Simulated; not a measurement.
# Dielectric response of Li2Se (111) films, part 4 of 4

Aim: the electronic and static ε of antifluorite Li2Se (111) from films of several thicknesses in a field.

Plane-wave DFT, PBEsol, built-in PAW.

So far. Step 19 (Response with the atoms held, 15 atoms, units 5): The induced dipole is that of a conductor 13.81 Å thick. Step 20 (Relaxing in the field, 15 atoms, units 5, field 0.05 …): The dipole is 0.0689 e·Å, and the gap on the mesh 3.046 eV.

**21. Field on, atoms free, 15 atoms, units 5, field -0.05 V/Å**

The opposite sign, again from the field-free geometry; the difference of the two cancels what relaxes without a field.

Contents of input.yaml:

```yaml
crystal:
  lattice:
    - [4.2426406861, -2.9e-09, 0.0]
    - [-2.1213203406, 3.6742346148, 0.0]
    - [0.0, 0.0, 33.5884572681]
  atoms:
    - { symbol: Li, position: [0.6666666667, 0.3333333333, 0.2765776517] }
    - { symbol: Se, position: [0.3333333333, 0.6666666667, 0.295448497] }
    - { symbol: Li, position: [0.0, 0.0, 0.3223331881] }
    - { symbol: Li, position: [0.3333333333, 0.6666666667, 0.3724865192] }
    - { symbol: Se, position: [0.0, 0.0, 0.3982903337] }
    - { symbol: Li, position: [0.6666666667, 0.3333333333, 0.4234413282] }
    - { symbol: Li, position: [0.0, 0.0, 0.4747846128] }
    - { symbol: Se, position: [0.6666666667, 0.3333333333, 0.4999999993] }
    - { symbol: Li, position: [0.3333333333, 0.6666666667, 0.5252153859] }
    - { symbol: Li, position: [0.6666666667, 0.3333333333, 0.5765586706] }
    - { symbol: Se, position: [0.3333333333, 0.6666666667, 0.6017096666] }
    - { symbol: Li, position: [0.0, 0.0, 0.6275134805] }
    - { symbol: Li, position: [0.3333333333, 0.6666666667, 0.6776668114] }
    - { symbol: Se, position: [0.0, 0.0, 0.7045515047] }
    - { symbol: Li, position: [0.6666666667, 0.3333333333, 0.7234223503] }
kpoints:
  mp_grid: { grid: [6, 6, 1] }
hamiltonian:
  xc: pbesol
scf:
  occupations: { method: fixed }
  convergence: { dr2_threshold: 1.0e-10 }
efield:
  axis: 3
  dipole_correction: true
  ramp_position: 0.97
  ramp_width: 0.06
  amplitude: -0.05
relax:
  f_tol: 0.0006
  max_steps: 70
output:
  write_potential: true
  write_density: true
  volumetric_format: npy
```

Run with:

```console
$ dft run input.yaml --threads 4 --pin off --max-ram 6144MiB --backend cpu --events-out ev --progress --plain --runs-dir out
```

Numbers of over 12 decimals in the logs are rounded to 6 here.

What it wrote:

```text
[...]
Crystal: 15 atoms, lattice volume = 523.592 Å³
Basis set: ecut = 420 eV, 10175 PW (Γ), exchange–correlation on 60×60×450 points (8 copies of the dense FFT grid, shifted against one another)
Bands: 70, of which v1, the nominal top of the filled ones, is band 55 counted from 1 (54 counted from 0)
Symmetry: 6 space group operations
k-points: 7 of 36 (time reversal used)
[...]
- { symbol: Se, position: [0.666667, 0.333333, 0.500082] }
    - { symbol: Li, position: [0.333333, 0.666667, 0.525194] }
    - { symbol: Li, position: [0.666667, 0.333333, 0.576539] }
    - { symbol: Se, position: [0.333333, 0.666667, 0.601793] }
    - { symbol: Li, position: [0, 0, 0.627503] }
    - { symbol: Li, position: [0.333333, 0.666667, 0.677654] }
    - { symbol: Se, position: [0, 0, 0.704653] }
    - { symbol: Li, position: [0.666667, 0.333333, 0.723269] }
[key lines of the parts left out:]
SCF converged after 7 iterations
Free energy (F): -29169.210861 eV
Fermi energy:    -0.525902 eV
Dipole field:    D = -0.023805 V/Å  (p = -0.068880 e·Å, saw-weighted, corrected)
```

Elapsed: 17 s, on 4 threads of Arm Neoverse V2, shared host; peak memory 1 GiB; 65 s of CPU time.

The relaxation took 3 steps and lowered the energy by 2.3e-4 eV; the largest force on the free atoms ends at 1.4e-4 eV/Å.

The dipole is -0.0689 e·Å, and the gap on the mesh 3.046 eV.

**22. Response with the atoms relaxed, 15 atoms, units 5**

This step: plane-wave DFT, PBEsol, built-in PAW; response to a field along the normal, atoms relaxed.

Local field over the applied field, running mean. From the potentials at -0.05 and 0.05 V/Å; running mean over 3.464 Å, taken twice. Table of local field over applied field by z:

z (Å), local field over applied field and a bar from the least value:
```
        5      0.985 ##############################
        6      0.902 ###########################
        7      0.712 ####################
        8      0.491 #############
        9      0.238 ####
       10      0.157 ##
       11      0.111 
       12      0.128 #
       13      0.151 #
       14      0.130 #
       15      0.128 #
       16      0.127 #
       17      0.127 #
       18      0.127 #
       19      0.129 #
       20      0.133 #
       21      0.151 #
       22      0.116 
       23      0.130 #
       24      0.168 ##
       25      0.339 ########
       26      0.594 ################
       27      0.792 #######################
       28      0.956 #############################
       29      0.993 ##############################
```

The induced dipole is that of a conductor 15.99 Å thick.

**23. Electronic ε from the series**

This step: plane-wave DFT, PBEsol, built-in PAW; permittivity from the thickness series, atoms held.

Each added layer adds t(1 − 1/ε) to the dipole term, so the slope against thickness gives ε without a choice of where the film ends.

Numbers from this step:

| Quantity | Value |
| --- | --- |
| slope | 0.7733 |
| intercept of the fit | 2.206 Å |
| ε of the interior | 4.411 |

Table of equivalent conductor thickness by distance between the outer atoms:

```csv
distance between the outer atoms (Å),equivalent conductor thickness (Å)
4.75,5.88
8.17,8.53
15.01,13.8
```

By hand, from the thinnest and the thickest film: slope = (13.811 − 5.877) / (15.009 − 4.749) = 0.773, so ε = 1/(1 − 0.773) = 4.41.

**24. Static ε from the series**

This step: plane-wave DFT, PBEsol, built-in PAW; permittivity from the thickness series, atoms relaxed.

The same fit for the relaxed films. The nearer its slope lies to 1, the more ε hangs on small errors.

Numbers from this step:

* slope: 0.8716
* intercept of the fit: 2.909 Å
* ε of the interior: 7.791

Table of equivalent conductor thickness by distance between the outer atoms:

```csv
distance between the outer atoms (Å),equivalent conductor thickness (Å)
4.75,7.05
8.17,10.0
15.01,16.0
```

By hand, from the thinnest and the thickest film: slope = (15.991 − 7.048) / (15.009 − 4.749) = 0.872, so ε = 1/(1 − 0.872) = 7.79. One nm of such a film has the capacitance of 3.9/7.79 = 0.50 nm of SiO₂ (its equivalent oxide thickness).

**25. A changed input: efield.amplitude = 0.2**

This step: plane-wave DFT, PBEsol, built-in PAW.

System of this step: Li2Se (111), 2 units. The cell holds 6 atoms: 4 Li and 2 Se. Cell: a = 4.243 Å, b = 4.243 Å, c = 23.196 Å, α = 90.0°, β = 90.0°, γ = 120.0°. It derives from Li2Se (antifluorite Li2Se). Vacuum lies along c.

A run with a changed input: it repeats the earlier run at 0.05 V/Å, 2 units with efield.amplitude from 0.05 to 0.2.

input.yaml, the sections that differ from step 21:

```yaml
crystal:
  lattice:
    - [4.2426406861, -2.9e-09, 0.0]
    - [-2.1213203406, 3.6742346148, 0.0]
    - [0.0, 0.0, 23.1961524227]
  atoms:
    - { symbol: Li, position: [0.6666666667, 0.3333333333, 0.3976264268] }
    - { symbol: Se, position: [0.3333333333, 0.6666666667, 0.4247639798] }
    - { symbol: Li, position: [0.0, 0.0, 0.4645015423] }
    - { symbol: Li, position: [0.3333333333, 0.6666666667, 0.5354984575] }
    - { symbol: Se, position: [0.0, 0.0, 0.5752360204] }
    - { symbol: Li, position: [0.6666666667, 0.3333333333, 0.6023735732] }
efield:
  axis: 3
  dipole_correction: true
  ramp_position: 0.97
  ramp_width: 0.06
  amplitude: 0.2
# kpoints, hamiltonian, scf, output: as in step 21
# relax: removed
```

What it wrote:

```text
[...]
Crystal: 6 atoms, lattice volume = 361.592 Å³
Basis set: ecut = 420 eV, 7043 PW (Γ)
Bands: 28, of which v1, the nominal top of the filled ones, is band 22 counted from 1 (21 counted from 0)
Symmetry: 6 space group operations
k-points: 7 of 36 (time reversal used)
[...]
SCF iter   1: F=—  HF=-11668.579865 eV  |F-HF|=—  |Δ(HF+E_count)|=         —  Δρ=1.63e-2  dr2=3.67e0  ethr=3.10e-3  p=0.127 e·Å  D=6.36e-2 V/Å  ΔV_dip=-1.47 eV  dr2_dipole=2.40e-3  V_vac-E_F(+/−)=10.71/8.00 eV  ⟨swp⟩=5.6  Hψ=788  notcnv=0  defer=26
[...]
SCF iter  12: F=-11667.302083 eV  HF=-11667.302083 eV  |F-HF|=4.55e-11  |Δ(HF+E_count)|=  1.64e-10  Δρ=7.39e-8  dr2=1.48e-11  ethr=1.00e-12  p=0.101 e·Å  D=5.07e-2 V/Å  ΔV_dip=-1.18 eV  dr2_dipole=3.81e-15  V_vac-E_F(+/−)=6.23/3.21 eV  ⟨swp⟩=13.9  Hψ=949  notcnv=0
SCF 1 converged in 12 iterations: F = -11667.302083 eV  dr2 = 1.48e-11
[...]
SCF converged after 12 iterations
[...]
Free energy (F): -11667.302083 eV
[...]
Internal energy: -11667.302083 eV  (E = F + TS)
E sigma→0 (E₀):  -11667.302083 eV
Fermi energy:    -2.356680 eV
Dipole field:    D = 0.050700 V/Å  (p = 0.101313 e·Å, saw-weighted, corrected)
Work function:   not extracted (applied field tilts the vacuum); planar V_es + V_field profile in the machine report
[...]
--- Band table (eV; the first three rows and the last of 7) ---
  k-point 0: bands = [... 18 lower, -2.6510, -2.6510, -2.3567, -2.3567, 0.7813, 1.4760, 1.9045, 2.4559, ... 2 higher]
  k-point 1: bands = [... 18 lower, -3.0440, -2.9257, -2.7636, -2.5424, 1.2000, 1.8307, 2.1232, 2.6798, ... 2 higher]
  k-point 2: bands = [... 18 lower, -3.6631, -3.3519, -2.8849, -2.7290, 1.5174, 2.1097, 2.5870, 2.9565, ... 2 higher]
  k-point 6: bands = [... 18 lower, -4.2587, -3.7895, -3.0969, -2.9652, 2.0810, 3.3516, 3.4930, 3.5270, ... 2 higher]
```

It took 2.4 s on 4 threads; peak memory 0.55 GiB; 8.7 s of CPU time.

This step gave:

* gap on the k-mesh: 3.138 eV
* dipole along the normal: 0.1013 e·Å

```csv
quantity,this run,earlier run,difference
dipole along the normal (e·Å),0.1013,0.02531,0.076
gap on the k-mesh (eV),3.138,3.253,-0.12
```

The applied field differs between the two, so the dipoles differ in any case.

Besides the dipole, what moves beyond 0.01 in its unit (for the dipole 0.5 % and 5e-5 e·Å): gap on the k-mesh (-0.115 eV).

**26. Varying the input**

An input spoilt on purpose, to show how the run answers: it repeats the earlier run at 0.05 V/Å, 2 units with efield.axis from 3 to 2, and scf.max_iter set to 80.

input.yaml, as its differences from that of step 25:

```diff
@@ -19,4 +19,5 @@
   convergence: { dr2_threshold: 1.0e-10 }
+  max_iter: 80
 efield:
-  axis: 3
+  axis: 2
   dipole_correction: true
@@ -24,3 +25,3 @@
   ramp_width: 0.06
-  amplitude: 0.2
+  amplitude: 0.05
 output:
```

What it wrote:

```text
Engine: dft, aarch64-unknown-linux-gnu
Pseudopotentials: kind: paw
Pseudopotential: Li, paw, valence charge 3, recommended cutoff 420 eV (normal), Li.paw
Pseudopotential: Se, paw, valence charge 16, recommended cutoff 420 eV (normal), Se.paw
Functional definition: PBEsol
  exchange = pbesol_x
  correlation = pbesol_c
Crystal: 6 atoms, lattice volume = 361.592 Å³
Basis set: ecut = 420 eV, 7043 PW (Γ)
Bands: 28, of which v1, the nominal top of the filled ones, is band 22 counted from 1 (21 counted from 0)
Symmetry: 2 space group operations
k-points: 13 of 36 (time reversal used)
Non-local potential: Li, projectors of the file, l = 0: 3, l = 1: 2, l = 2: 1
Non-local potential: Se, projectors of the file, l = 0: 2, l = 1: 2, l = 2: 3, l = 3: 1
PAW form: soft (Blöchl's): semilocal exchange-correlation on the pseudo side does not see the compensation charge
PAW frozen core: Se, regenerated for the run's functional, and the local potential with it (the file was generated under x = pbe(κ = 0.804, μ = 0.219515), c = pbe(β = 0.066725))
PAW one-centre angular grid: Li, 110 points (default); XC on 64 Gauss nodes
PAW one-centre angular grid: Se, 590 points (default); XC on 64 Gauss nodes
Initial density: superposition of atomic densities (neutral atoms: chi_scale 0, normalization atom, screened)
Initial wavefunctions: pseudopotential atomic-orbital guess
Functional: x = pbesol(κ = 0.804, μ = 0.123457), c = pbesol(β = 0.046)
Error: efield: ion 2 (Li) at fractional coordinate 0.0000 along the field axis lies inside the sawtooth ramp with 2 of the planes that the density is read on at each end, [0.9033, 0.0967] — the ramp must sit in vacuum (an ion there feels the fictitious reversed slope); set or move the ramp (efield.ramp_position / ramp_width) or move the geometry
```

Elapsed: 0.2 s, on 4 threads; peak memory 0.35 GiB.

The program refused the input before any cycle.

The program's message: “Error: efield: ion 2 (Li) at fractional coordinate 0.0000 along the field axis lies inside the sawtooth ramp with 2 of the planes that the density is read on at each end, [0.9033, 0.0967] — the ramp m …”

The fault put into the input: the field along an axis without vacuum.

**27. Results**

- electronic ε from the thickness series: 4.41
- static ε from the thickness series: 7.79
- local electronic ε, middle of 5 units: 4.40

The films give an electronic ε of 4.41 and a static ε of 7.79. The slope of the series and the field inside the thickest film give 4.41 and 4.40, in agreement. Ions raise ε from 4.41 to 7.79. The in-plane lattice constants are held at typed bulk values. Semilocal functionals tend to overestimate the electronic ε a little.

[Logs are printed without paths, hosts, clocks, repeated set-up lines and the standing remarks that a program may print on its own settings, such as how far it seeks lower states.]

[Hosts, paths, dates, database ids (printed as entryN), source tags and the programs' standing remarks are cut or masked in the printed files.]

[Maps of the electrostatic potential energy from the program leave out the sawtooth potential of an applied field or a dipole correction, so their vacuum need not be flat; planar profiles and work functions include it.]
